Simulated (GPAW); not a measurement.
# Screening of a field by WSi2N4 monolayer, part 2 of 2

How does WSi2N4 monolayer screen a perpendicular field?

GPAW 26.7.0; GPAW, PAW setups; layer in a repeated cell with vacuum, relaxation of atoms and in-plane cell (the session's first sound run).

So far, dipole along the normal (e·Å): step 2 (relaxation) 3.7e-4; step 3 (the slab's potential) 7.4e-5; step 4 (In a field) -0.0630; step 5 (field on) -0.0315.

### Step 8. Field on

Level of this step: GPAW, PAW setups; slab in vacuum (GPAW).

File run.py:

```python
import json
import numpy as np
from ase import Atoms
from gpaw import GPAW, PW
from gpaw.external import ConstantElectricField

slab = Atoms(
    ['N', 'Si', 'N', 'W', 'N', 'Si', 'N'],
    positions=[
        [-0.00000, -0.00000, 8.00000],
        [-0.00000, 1.66238, 8.53906],
        [-0.00000, 1.66238, 10.30198],
        [-0.00000, -0.00000, 11.57560],
        [-0.00000, 1.66238, 12.84923],
        [0.00000, 1.66238, 14.61214],
        [-0.00000, 0.00000, 15.15120]],
    cell=[[2.87934, -0.0, 0.0], [-1.43967, 2.49357, 0.0], [0.0, 0.0, 23.1512]],
    pbc=[True, True, False])

slab.calc = GPAW(mode=PW(500), xc='PBE', kpts={'size': (12, 12, 1), 'gamma': True},
                 occupations={'name': 'fermi-dirac', 'width': 0.05}, nbands='200%',
                 convergence={'density': 1e-05}, maxiter=200,
                 poissonsolver={'dipolelayer': 'xy'},
                 external=ConstantElectricField(0.1, [0, 0, 1]),
                 symmetry={'tolerance': 1e-3}, txt='slab.txt')
result = {}
energy = slab.get_potential_energy()
fermi = slab.calc.get_fermi_level()
v = slab.calc.get_electrostatic_potential().mean((0, 1)) - fermi
n = slab.calc.get_pseudo_density().mean((0, 1))
L = slab.cell[2, 2]
z = np.arange(len(v)) * L / len(v)
low, high = slab.positions[:, 2].min(), slab.positions[:, 2].max()
below, above = np.interp([low - 5.8, high + 5.8], z, v)
slopes = [np.interp(x, z, np.gradient(v, z)) for x in (low - 5.8, high + 5.8)]
eps = np.array([[slab.calc.get_eigenvalues(k, s) for k in range(len(slab.calc.get_ibz_k_points()))]
                for s in range(slab.calc.get_number_of_spins())]) - fermi
top, bottom = eps[eps < 0].max(), eps[eps > 0].min()
dipole = slab.get_dipole_moment()[2]
print(f'energy {energy:.4f} eV, Fermi level {fermi:.4f} eV, dipole {dipole:.5f} e A')
print(f'potential 5.8 A off the faces, from the Fermi level: lower {below:.4f} eV, upper {above:.4f} eV')
print(f'slope of the potential there: lower {slopes[0]:.5f}, upper {slopes[1]:.5f} eV/A')
print(f'nearest levels on the mesh: {top:.4f} and {bottom:.4f} eV')
print('magnetic moment', round(slab.get_magnetic_moment(), 3))
result.update(energy=energy, fermi=fermi, dipole=dipole, below=below, above=above, slopes=slopes, edges=[top, bottom],
              z=z.tolist(), v=v.tolist(), n=n.tolist(), positions=slab.positions.tolist(),
              forces=slab.get_forces(apply_constraint=False).tolist(), moments=slab.get_magnetic_moments().tolist())
json.dump(result, open('result.json', 'w'))
```

On the command line:

```
> OMP_NUM_THREADS=1 OPENBLAS_NUM_THREADS=1 python run.py
```

What it wrote:

```text
energy -59.7476 eV, Fermi level 2.2982 eV, dipole 0.03147 e A
potential 5.8 A off the faces, from the Fermi level: lower 4.6570 eV, upper 3.8638 eV
slope of the potential there: lower -0.00113, upper 0.00113 eV/A
nearest levels on the mesh: -1.1888 and 1.2546 eV
magnetic moment 0.0
```

It took 3 min on 1 thread of Arm Neoverse V2, shared host; peak memory 0.55 GiB.

The dipole is now 0.0315 e Å, against 7.4e-5 in the run without a field.

### Step 9. Field on

Edit run.py of step 8 so:

```diff
@@ -23,3 +23,3 @@
                  poissonsolver={'dipolelayer': 'xy'},
-                 external=ConstantElectricField(0.1, [0, 0, 1]),
+                 external=ConstantElectricField(0.2, [0, 0, 1]),
                  symmetry={'tolerance': 1e-3}, txt='slab.txt')
```

What it wrote:

```text
energy -59.7523 eV, Fermi level 2.1952 eV, dipole 0.06295 e A
potential 5.8 A off the faces, from the Fermi level: lower 5.1572 eV, upper 3.5708 eV
slope of the potential there: lower -0.00113, upper 0.00113 eV/A
nearest levels on the mesh: -1.0864 and 1.3416 eV
magnetic moment 0.0
```

The job ended after 3 min (1 thread; peak memory 0.55 GiB).

The dipole is now 0.0629 e Å, against 7.4e-5 in the run without a field.

### Step 10. Field on

Edit run.py of step 9 so:

```diff
@@ -23,3 +23,3 @@
                  poissonsolver={'dipolelayer': 'xy'},
-                 external=ConstantElectricField(0.2, [0, 0, 1]),
+                 external=ConstantElectricField(0.3, [0, 0, 1]),
                  symmetry={'tolerance': 1e-3}, txt='slab.txt')
```

What it wrote:

```text
energy -59.7601 eV, Fermi level 2.1280 eV, dipole 0.09444 e A
potential 5.8 A off the faces, from the Fermi level: lower 5.6221 eV, upper 3.2421 eV
slope of the potential there: lower -0.00113, upper 0.00113 eV/A
nearest levels on the mesh: -1.0203 and 1.3844 eV
magnetic moment 0.0
```

Elapsed: 3 min, on 1 thread; peak memory 0.55 GiB.

The dipole is now 0.0944 e Å, against 7.4e-5 in the run without a field.

### Step 11. The series

The members are put on one axis.

This step: induced dipole against applied field (GPAW 26.7.0).

The dipole along the normal by field:

```
field (V/Å)  dipole along the normal (e·Å)
     -0.200                        -0.0630
     -0.100                        -0.0315
     -0.050                        -0.0157
      0.000                         7.4e-5
      0.050                         0.0157
      0.100                         0.0315
      0.200                         0.0629
      0.300                         0.0944
```

### Step 12. Results

```
work function, both faces (Fermi level placed in the gap by the smearing)        : 4.35 eV
ionisation energy from the upper face (highest filled level on the mesh)         : 5.45 eV
electron affinity from the upper face (lowest empty Kohn-Sham level on the mesh) : 3.00 eV
dipole along the normal                                                          : 7.4e-5 e Å, near the numerical noise
induced dipole per field                                                         : 0.315 e Å per V/Å
out-of-plane polarisability per area, α/(ε0 A)                                   : 7.93 Å
```

What this shows: The field induces 0.315 e Å per V/Å, a polarisable thickness α/(ε0 A) of 7.93 Å beside 7.15 Å between the outermost nuclei. A perfect conductor would give the distance between its two image planes; a dielectric of thickness t gives t(1 - 1/ε). The levels nearest the Fermi level on the mesh lie 2.45 eV apart, so the slab is gapped there: the smearing puts the Fermi level inside the gap, and from either face the ionisation energy is the work function plus 1.1 eV. Both are Kohn-Sham levels on the mesh, and semilocal gaps are too small, so the affinity tends to come out too large and the ionisation energy too small. The induced dipole is linear in the field over this range. With elements this heavy, spin-orbit coupling can move band edges by tenths of an eV. The layer's cell and atoms come from the relaxation; spin-orbit coupling and temperature are left out.

[Logs are printed without paths, hosts, clocks, repeated set-up lines and the standing remarks that a program may print on its own settings, such as how far it seeks lower states.]

[Hosts, paths, dates, database ids (printed as entryN), source tags and the programs' standing remarks are cut or masked in the printed files.]
